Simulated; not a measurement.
**MoSeS monolayer, Janus under uniaxial strain along the armchair direction, normal to a, with the width clamped**

Aim: how do the optical modes of MoSeS monolayer, Janus shift and split under this strain?

Method: DFT PBEsol, scalar-relativistic, plane waves, PAW; PAW set soft_1.

This is a report of a sequence of runs, with most program output left out.

### Step 1. Set-up

The cell holds 3 atoms: 1 Mo, 1 S and 1 Se. Cell: a = 3.300 Å, b = 3.300 Å, c = 30.400 Å, α = 90.0°, β = 90.0°, γ = 120.0°. Vacuum lies along c. The height across the vacuum is the one that the program set for its solve, not the one typed.

Structure file:

```cif
data_structure
_symmetry_space_group_name_H-M 'P 1'
_symmetry_Int_Tables_number 1
_cell_length_a 3.3000
_cell_length_b 3.3000
_cell_length_c 30.4000
_cell_angle_alpha 90.000
_cell_angle_beta 90.000
_cell_angle_gamma 120.000
_cell_volume 286.70
loop_
_atom_site_label
_atom_site_type_symbol
_atom_site_fract_x
_atom_site_fract_y
_atom_site_fract_z
_atom_site_occupancy
Mo1 Mo 0.33333 0.66667 0.32895 1
S2 S 0.66667 0.33333 0.38158 1
Se3 Se 0.66667 0.33333 0.27303 1
```

### Step 2. A rough relaxation first

The start is far from rest, so a relaxation with loose tolerances brings it close first. The program lengthens the typed cell of 20.0 Å along the normal to 30.4 Å, as its cut-off of the electrostatics needs, and moves no atom.

input.yaml reads:

```yaml
crystal:
  lattice:
    - [3.3, 0.0, 0.0]
    - [-1.65, 2.85788, 0.0]
    - [0.0, 0.0, 20.0]
  atoms:
    - { symbol: Mo, position: [0.333333, 0.666667, 0.5] }
    - { symbol: S, position: [0.666667, 0.333333, 0.58] }
    - { symbol: Se, position: [0.666667, 0.333333, 0.415] }
  periodic: [true, true, false]
kpoints:
  mp_grid: { grid: [9, 9, 1] }
hamiltonian:
  xc: pbesol
  pseudopotentials: { kind: paw, paw: { folder: soft_1 }, xc_functional: pbe }
scf:
  occupations: { method: gaussian, width: 0.1 }
output:
  forces: true
  stress: true
  eigenvalues: true
relax:
  adjacent_minimum: "off"
  f_tol: 0.05
  max_steps: 80
  cell: { stress_2d_tol: 0.02 }
```

The run is started by

```console
> dft run input.yaml --threads 4 --pin off --max-ram 16384MiB --backend cpu --events-out ev --progress --plain --runs-dir out
```

The job ended after 19 s (4 threads of Arm Neoverse V1, shared host; peak memory 0.58 GiB).

The steps of the relaxation:

| step | energy less that of the first step (eV) | largest force component (eV/Å) | volume (Å³) |
| --- | --- | --- | --- |
| 1 | 0.0000 | 1.6052 | 286.70 |
| 2 | -0.1302 | 1.0418 | 270.38 |
| 3 | -0.1762 | 0.2169 | 267.86 |
| 4 | -0.1798 | 0.0286 | 270.56 |
| 5 | -0.1799 | 0.0023 | 270.09 |
| 6* | -0.1794 | 0.0025 | 270.09 |

Relaxation steps marked * repeat the geometry before them on a plane-wave basis chosen anew for their cell, so energy and pressure can jump there.

The run keeps the 6 symmetry operations that it works with, so distortions that break them were not tested.

```
cell as run  before  after  change
      a (Å)   3.300  3.203  -2.9 %
      b (Å)   3.300  3.203  -2.9 %
```

The atoms that moved most (Å, along periodic axes as changes of fractional coordinates times the final cell, across vacuum about the mean position):

```
atom     dx     dy      dz  length
  S2  0.000  0.000  -0.051   0.051
 Se3  0.000  0.000   0.027   0.027
 Mo1  0.000  0.000   0.024   0.024
```

The relaxed structure:

```xyz
3
Lattice="3.2030 0.0000 0.0000 -1.6015 2.7739 0.0000 0.0000 0.0000 30.4000" Properties=species:S:1:pos:R:3
Mo    0.0000    1.8492   10.0243
S     1.6015    0.9246   11.5487
Se    1.6015    0.9246    8.3270
```

Numbers from this step:

| Item | Value |
| --- | --- |
| gap on the k-mesh | 1.702 eV |
| area per atom | 2.962 Å² |

The relaxation ends with a largest force component of 0.0025 eV/Å.

### Step 3. Bringing the structure to rest

Harmonic phonons are second derivatives at a point where the forces vanish, and they are wanted at zero stress, so atoms and cell are relaxed first.

input.yaml reads:

```yaml
crystal:
  lattice:
    - [3.2029693327, 0.0, 0.0]
    - [-1.6014846663, 2.7738528096, 0.0]
    - [0.0, 0.0, 30.4]
  atoms:
    - { symbol: Mo, position: [0.3333333333, 0.6666666667, 0.3297463016] }
    - { symbol: S, position: [0.6666666667, 0.3333333333, 0.3798918377] }
    - { symbol: Se, position: [0.6666666667, 0.3333333333, 0.2739144923] }
  periodic: [true, true, false]
kpoints:
  mp_grid: { grid: [12, 12, 1] }
hamiltonian:
  xc: pbesol
  pseudopotentials: { kind: paw, paw: { folder: soft_1 }, xc_functional: pbe }
scf:
  occupations: { method: gaussian, width: 0.02 }
output:
  forces: true
  stress: true
  eigenvalues: true
  write_density: true
  write_potential: true
  elf: true
  volumetric_format: npy
relax:
  adjacent_minimum: "off"
  f_tol: 0.005
  max_steps: 80
  cell: { stress_2d_tol: 0.02 }
```

Run time: 10 s. Hardware: 4 threads; peak memory 0.6 GiB.

Little changed from the start: no atom moved by 0.005 Å and no cell edge by 0.1 %.

Valence density in the ac plane at fractional y = 0.333, with atoms of S and Se within 0.2 Å of it. It is the smooth field of the valence electrons, not physical close to the nuclei.

Values in e/Å³, 24 rows by 14 columns, each cell a mean:
```
 0  0  0  0  0  0  0  0  0  0  0  0  0  0
 0  0  0  0  0  0  0  0  0  0  0  0  0  0
 0  0  0  0  0  0  0  0  0  0  0  0  0  0
 0  0  0  0  0  0  0  0  0  0  0  0  0  0
 0  0  0  0  0  0  0  0  0  0  0  0  0  0
 0  0  0  0  0  0  0  0  0  0  0  0  0  0
 0  0  0  0  0  0  0  0  0  0  0  0  0  0
 0  0  0  0  0  0  0  0  0  0  0  0  0  0
 0  0  0  0  0  0  0  0  0  0  0  0  0  0
 0  0  0  0  0  0  0  0  0  0  0  0  0  0
 0  0  0  0  0  0  0  0  0  0  0  0  0  0
 0  0  0  0  0  0  0  0  0  0  0  0  0  0
 0  0  0  0  0  0  0  0  0  0  0  0  0  0
 0  0  0  0  0  0  0  0  0  0  0  0  0  0
 0  0  0  0  0  0  1  1  1  1  1  1  1  1
 0  0  0  0  0  0  1  1  1  1  1  1  1  0
 0  0  0  0  0  0  0  1  1  1  1  1  1  0
 0  0  0  0  0  0  1  3 11 22 17  6  2  1
 0  0  0  0  0  0  0  0  0  0  0  0  0  0
 0  0  0  0  0  0  0  0  0  0  0  0  0  0
 0  0  0  0  0  0  0  0  0  0  0  0  0  0
 0  0  0  0  0  0  0  0  0  0  0  0  0  0
 0  0  0  0  0  0  0  0  0  0  0  0  0  0
 0  0  0  0  0  0  0  0  0  0  0  0  0  0
```
Columns run along a (3.2 Å), rows up along c (30.4 Å). Atoms in or near the plane, at fractional coordinates: S at (0.67, 0.38), Se at (0.67, 0.27).

ELF in the ac plane at fractional y = 0.333, with atoms of S and Se within 0.2 Å of it. It is the smooth field of the valence electrons, not physical close to the nuclei.

Ten even steps from '_' (0.00) to '@' (0.84), each cell a mean:
```
__________________________________
__________________________________
__________________________________
__________________________________
__________________________________
__________________________________
__________________________________
__________________________________
__________________________________
__________________________________
__________________________________
__________________________________
__________________________________
::________..::==**##%%%%%%####++==
##==....::++%%@@@@%%**++++**@@@@@@
==--::::::--==++****++++++******++
----::::::--==++++++++++++++++++==
##++::..--**%%@@%%##++====**%%@@%%
--..______..==**##%%@@@@@@@@%%##++
__________________............____
__________________________________
__________________________________
__________________________________
__________________________________
```
Columns run along a (3.2 Å), rows up along c (30.4 Å). Atoms in or near the plane, at fractional coordinates: S at (0.67, 0.38), Se at (0.67, 0.27).

Electrostatic potential energy in the ac plane at fractional y = 0.333, with atoms of S and Se within 0.2 Å of it. With pseudopotentials it is smooth inside the atoms' cores, unlike the true potential.

Values in eV, 24 rows by 14 columns, each cell a mean:
```
  0   0   0   0   0   0   0   0   0   0   0   0   0   0
  0   0   0   0   0   0   0   0   0   0   0   0   0   0
  0   0   0   0   0   0   0   0   0   0   0   0   0   0
  0   0   0   0   0   0   0   0   0   0   0   0   0   0
  0   0   0   0   0   0   0   0   0   0   0   0   0   0
  0   0   0   0   0   0   0   0   0   0   0   0   0   0
  0   0   0   0   0   0   0   0   0   0   0   0   0   0
  0   0   0   0   0   0   0   0   0   0   0   0   0   0
  0   0   0   0   0   0   0   0   0   0   0   0   0   0
  0   0   0   0   0   0   0   0   0   0   0   0   0   0
  0   0   0   0   0   0   0   0   0   0   0   0   0   0
  0   0   0   0   0   0   0   0   0   0   0   0   0   0
  0   0   0   0   0   0   0   0   0   0   0   0   0   0
  0   0   0   0   0   0   0  -1  -1  -1  -1  -1  -1   0
 -5  -3  -2  -2  -3  -8 -16 -20 -21 -22 -22 -21 -18 -12
-10 -12 -13 -13 -11 -10 -12 -14 -15 -15 -15 -14 -13 -10
-11 -13 -14 -14 -12 -10 -11 -12 -13 -13 -13 -13 -12 -10
 -8  -4  -3  -3  -6 -13 -21 -19 -11  -7  -8 -15 -21 -17
 -1  -1  -1  -1  -1  -2  -2  -3  -4  -5  -5  -4  -3  -2
  0   0   0   0   0   0   0   0   0   0   0   0   0   0
  0   0   0   0   0   0   0   0   0   0   0   0   0   0
  0   0   0   0   0   0   0   0   0   0   0   0   0   0
  0   0   0   0   0   0   0   0   0   0   0   0   0   0
  0   0   0   0   0   0   0   0   0   0   0   0   0   0
```
Columns run along a (3.2 Å; values clipped at the 3rd and 97th percentile), rows up along c (30.4 Å). Atoms in or near the plane, at fractional coordinates: S at (0.67, 0.38), Se at (0.67, 0.27).

### Step 4. Tight relaxation

Phonons need small forces and stress, so the relaxation is finished with tight tolerances on 12×12×1 k points.

Changes to input.yaml since step 3:

```diff
@@ -16,3 +16,3 @@
 scf:
-  occupations: { method: gaussian, width: 0.02 }
+  occupations: { method: fixed }
 output:
@@ -27,4 +27,4 @@
   adjacent_minimum: "off"
-  f_tol: 0.005
-  max_steps: 80
-  cell: { stress_2d_tol: 0.02 }
+  f_tol: 0.001
+  max_steps: 60
+  cell: { stress_2d_tol: 0.002 }
```

Run time: 17 s. Hardware: 4 threads; peak memory 0.6 GiB; 66 s of CPU time.

Little changed from the start: no atom moved by 0.005 Å and no cell edge by 0.1 %.

This step gave:

- gap on the k-mesh: 1.701 eV

ELF in the ac plane at fractional y = 0.333, with atoms of S and Se within 0.2 Å of it. It is the smooth field of the valence electrons, not physical close to the nuclei.

Ten even steps from '_' (0.00) to '@' (0.84), each cell a mean:
```
__________________________________
__________________________________
__________________________________
__________________________________
__________________________________
__________________________________
__________________________________
__________________________________
__________________________________
__________________________________
__________________________________
__________________________________
__________________________________
::________..::==**##%%%%%%####++==
##==....::++%%@@@@%%**++++**@@@@@@
==--::::::--==++****++++++******++
----::::::--==++++++++++++++++++==
##++::..--**%%@@%%##++====**%%@@%%
--..______..==**##%%@@@@@@@@%%##++
__________________............____
__________________________________
__________________________________
__________________________________
__________________________________
```
Columns run along a (3.2 Å), rows up along c (30.4 Å). Atoms in or near the plane, at fractional coordinates: S at (0.67, 0.38), Se at (0.67, 0.27).

Electrostatic potential energy in the ac plane at fractional y = 0.333, with atoms of S and Se within 0.2 Å of it. With pseudopotentials it is smooth inside the atoms' cores, unlike the true potential.

Values in eV, 24 rows by 14 columns, each cell a mean:
```
  0   0   0   0   0   0   0   0   0   0   0   0   0   0
  0   0   0   0   0   0   0   0   0   0   0   0   0   0
  0   0   0   0   0   0   0   0   0   0   0   0   0   0
  0   0   0   0   0   0   0   0   0   0   0   0   0   0
  0   0   0   0   0   0   0   0   0   0   0   0   0   0
  0   0   0   0   0   0   0   0   0   0   0   0   0   0
  0   0   0   0   0   0   0   0   0   0   0   0   0   0
  0   0   0   0   0   0   0   0   0   0   0   0   0   0
  0   0   0   0   0   0   0   0   0   0   0   0   0   0
  0   0   0   0   0   0   0   0   0   0   0   0   0   0
  0   0   0   0   0   0   0   0   0   0   0   0   0   0
  0   0   0   0   0   0   0   0   0   0   0   0   0   0
  0   0   0   0   0   0   0   0   0   0   0   0   0   0
  0   0   0   0   0   0   0  -1  -1  -1  -1  -1  -1   0
 -5  -3  -2  -2  -3  -8 -16 -20 -21 -22 -22 -21 -18 -12
-10 -12 -13 -13 -11 -10 -12 -14 -15 -15 -15 -14 -13 -10
-11 -13 -14 -14 -12 -10 -11 -12 -13 -13 -13 -13 -12 -10
 -8  -4  -3  -3  -6 -13 -21 -19 -11  -7  -8 -15 -21 -17
 -1  -1  -1  -1  -1  -2  -2  -3  -4  -5  -5  -4  -3  -2
  0   0   0   0   0   0   0   0   0   0   0   0   0   0
  0   0   0   0   0   0   0   0   0   0   0   0   0   0
  0   0   0   0   0   0   0   0   0   0   0   0   0   0
  0   0   0   0   0   0   0   0   0   0   0   0   0   0
  0   0   0   0   0   0   0   0   0   0   0   0   0   0
```
Columns run along a (3.2 Å; values clipped at the 3rd and 97th percentile), rows up along c (30.4 Å). Atoms in or near the plane, at fractional coordinates: S at (0.67, 0.38), Se at (0.67, 0.27).

Valence density in the ac plane at fractional y = 0.333, with atoms of S and Se within 0.2 Å of it. It is the smooth field of the valence electrons, not physical close to the nuclei.

Values in e/Å³, 24 rows by 14 columns, each cell a mean:
```
 0  0  0  0  0  0  0  0  0  0  0  0  0  0
 0  0  0  0  0  0  0  0  0  0  0  0  0  0
 0  0  0  0  0  0  0  0  0  0  0  0  0  0
 0  0  0  0  0  0  0  0  0  0  0  0  0  0
 0  0  0  0  0  0  0  0  0  0  0  0  0  0
 0  0  0  0  0  0  0  0  0  0  0  0  0  0
 0  0  0  0  0  0  0  0  0  0  0  0  0  0
 0  0  0  0  0  0  0  0  0  0  0  0  0  0
 0  0  0  0  0  0  0  0  0  0  0  0  0  0
 0  0  0  0  0  0  0  0  0  0  0  0  0  0
 0  0  0  0  0  0  0  0  0  0  0  0  0  0
 0  0  0  0  0  0  0  0  0  0  0  0  0  0
 0  0  0  0  0  0  0  0  0  0  0  0  0  0
 0  0  0  0  0  0  0  0  0  0  0  0  0  0
 0  0  0  0  0  0  1  1  1  1  1  1  1  1
 0  0  0  0  0  0  1  1  1  1  1  1  1  0
 0  0  0  0  0  0  0  1  1  1  1  1  1  0
 0  0  0  0  0  0  1  3 11 22 17  6  2  1
 0  0  0  0  0  0  0  0  0  0  0  0  0  0
 0  0  0  0  0  0  0  0  0  0  0  0  0  0
 0  0  0  0  0  0  0  0  0  0  0  0  0  0
 0  0  0  0  0  0  0  0  0  0  0  0  0  0
 0  0  0  0  0  0  0  0  0  0  0  0  0  0
 0  0  0  0  0  0  0  0  0  0  0  0  0  0
```
Columns run along a (3.2 Å), rows up along c (30.4 Å). Atoms in or near the plane, at fractional coordinates: S at (0.67, 0.38), Se at (0.67, 0.27).

The largest force component left is 0.14 meV/Å, within the tolerances set.

### Step 5. Zone-centre response at rest

Phonons follow from the second derivative of the energy, found here by linear response.

The modes at rest are the reference of the series.

input.yaml, the sections that differ from step 4:

```yaml
crystal:
  lattice:
    - [3.2031081881, 0.0, 0.0]
    - [-1.601554094, 2.773973062, 0.0]
    - [0.0, 0.0, 30.4]
  atoms:
    - { symbol: Mo, position: [0.3333333333, 0.6666666667, 0.3297455859] }
    - { symbol: S, position: [0.6666666667, 0.3333333333, 0.379893902] }
    - { symbol: Se, position: [0.6666666667, 0.3333333333, 0.2739131437] }
  periodic: [true, true, false]
output:
  eigenvalues: true
phonons:
  method: dfpt
# kpoints, hamiltonian, scf: as in step 4
# relax: removed
```

Elapsed: 63 s, on 4 threads; peak memory 1.3 GiB.

This step gave:

* sum-rule residual before enforcement: 9.31e-5 eV/Å²
* point group: 3m
* highest optical mode at the zone centre (no LO-TO term): 442.1 cm⁻¹
* lowest optical zone-centre mode: 207.0 cm⁻¹

Without the LO-TO term. Patterns of degenerate modes are one choice out of their space. The modes at Γ (shares of kinetic energy by element, %):

```
mode  frequency (cm⁻¹)  symmetry  Mo %  S %  Se %
   1               0.0  acoustic    46   15    38
   2               0.0  acoustic    46   15    38
   3               0.0  acoustic    46   15    38
   4             207.0         E    15   27    58
   5             207.0         E    15   27    58
   6             291.0        A1    20   20    60
   7             354.8         E    39   57     4
   8             354.8         E    39   57     4
   9             442.1        A1    34   65     2
```

Displacements in mode 5 (207.0 cm⁻¹), the largest set to 1:
```
Mo1 -0.43 -0.07  0.00
S2  -1.00 -0.16  0.00
Se3  0.92  0.15  0.00
```

Displacements in mode 9 (442.1 cm⁻¹), the largest set to 1:
```
Mo1  0.00  0.00 -0.42
S2   0.00  0.00  1.00
Se3  0.00  0.00  0.10
```

Before it was imposed, the acoustic sum rule was missed by 9.3e-5 eV/Å². Small misses are needed for a sound result but don't prove that mesh and cutoff are converged. The lowest optical mode is real, 207 cm⁻¹.

### Step 6. A member of the series: uniaxial strain of +5 % along the armchair direction, normal to a, with the width clamped

The cell takes a uniaxial strain of +5 % along the armchair direction, normal to a, with the width clamped. The cell is held, and the atoms relax in it.

input.yaml, the sections that differ from step 5:

```yaml
crystal:
  lattice:
    - [3.2031081881, 0.0, 0.0]
    - [-1.601554094, 2.912671715, 0.0]
    - [0.0, 0.0, 30.4]
  atoms:
    - { symbol: Mo, position: [0.3348171849, 0.6696343697, 0.3297334527] }
    - { symbol: S, position: [0.6658412935, 0.3316825869, 0.3791562589] }
    - { symbol: Se, position: [0.6660081884, 0.3320163767, 0.2746629201] }
  periodic: [true, true, false]
output:
  forces: true
  stress: true
  eigenvalues: true
relax:
  adjacent_minimum: "off"
  f_tol: 0.001
  max_steps: 60
# kpoints, hamiltonian, scf: as in step 5
# phonons: removed
```

Run time: 37 s. Hardware: 4 threads; peak memory 0.71 GiB.

Relaxation path:

```csv
step,energy less that of the first step (eV),largest force component (eV/Å)
1,0.0000,0.0974
2,-0.0001,0.1079
3,-0.0006,0.0057
4,-0.0006,0.0016
5,-0.0006,0.0000
```

The run keeps the 2 symmetry operations that it works with, so distortions that break them were not tested.

Final coordinates:

```cif
data_structure
_symmetry_space_group_name_H-M 'P 1'
_symmetry_Int_Tables_number 1
_cell_length_a 3.2031
_cell_length_b 3.3239
_cell_length_c 30.4000
_cell_angle_alpha 90.000
_cell_angle_beta 90.000
_cell_angle_gamma 118.805
_cell_volume 283.62
loop_
_atom_site_label
_atom_site_type_symbol
_atom_site_fract_x
_atom_site_fract_y
_atom_site_fract_z
_atom_site_occupancy
Mo1 Mo 0.33512 0.67023 0.32973 1
S2 S 0.66567 0.33135 0.37897 1
Se3 Se 0.66588 0.33176 0.27484 1
```

Numbers from this step:

```yaml
gap_on_the_k_mesh: 1.223 eV
area_per_atom: 3.11 Å²
```

The largest force component left is 0.035 meV/Å.

### Step 7. Zone-centre modes of the member: uniaxial strain of +5 % along the armchair direction, normal to a, with the width clamped

The zone-centre modes follow for uniaxial strain of +5 % along the armchair direction, normal to a, with the width clamped.

input.yaml, the sections that differ from step 6:

```yaml
crystal:
  lattice:
    - [3.2031081881, 0.0, 0.0]
    - [-1.601554094, 2.912671715, 0.0]
    - [0.0, 0.0, 30.4]
  atoms:
    - { symbol: Mo, position: [0.33511537, 0.6702307399, 0.3297327555] }
    - { symbol: S, position: [0.6656731824, 0.3313463648, 0.37897497] }
    - { symbol: Se, position: [0.6658781144, 0.3317562287, 0.2748449062] }
  periodic: [true, true, false]
output:
  eigenvalues: true
phonons:
  method: dfpt
# kpoints, hamiltonian, scf: as in step 6
# relax: removed
```

It took 99 s on 4 threads; peak memory 1.3 GiB; 6.4 min of CPU time.

This step gave:

```yaml
sum_rule_residual_before_enforcement: 1.91e-4 eV/Å²
point_group: m
highest_optical_mode_at_the_zone_centre_no_lo_to_term: 431.2 cm⁻¹
lowest_optical_zone_centre_mode: 199.8 cm⁻¹
```

Without the LO-TO term. Patterns of degenerate modes are one choice out of their space. The modes at Γ (shares of kinetic energy by element, %):

```
mode  frequency (cm⁻¹)  symmetry  Mo %  S %  Se %
   1               0.0  acoustic    46   15    38
   2               0.0  acoustic    46   15    38
   3               0.0  acoustic    46   15    38
   4             199.8        A'    15   27    58
   5             205.3       A''    15   28    58
   6             288.6        A'    20   20    60
   7             337.2        A'    39   56     5
   8             348.7       A''    39   57     4
   9             431.2        A'    33   66     1
```

The lowest optical mode is real, 200 cm⁻¹, and the highest lies at 431.2 cm⁻¹.

Between step 5 and this run (strain 5 %) the value for the highest optical mode at the zone centre (no LO-TO term) moves from 442 cm⁻¹ to 431 cm⁻¹ (-2 %).

(Part 1 of 2 ends here.)

[Logs are printed without paths, hosts, clocks, repeated set-up lines and the standing remarks that a program may print on its own settings, such as how far it seeks lower states.]

[Hosts, paths, dates, database ids (printed as entryN), source tags and the programs' standing remarks are cut or masked in the printed files.]
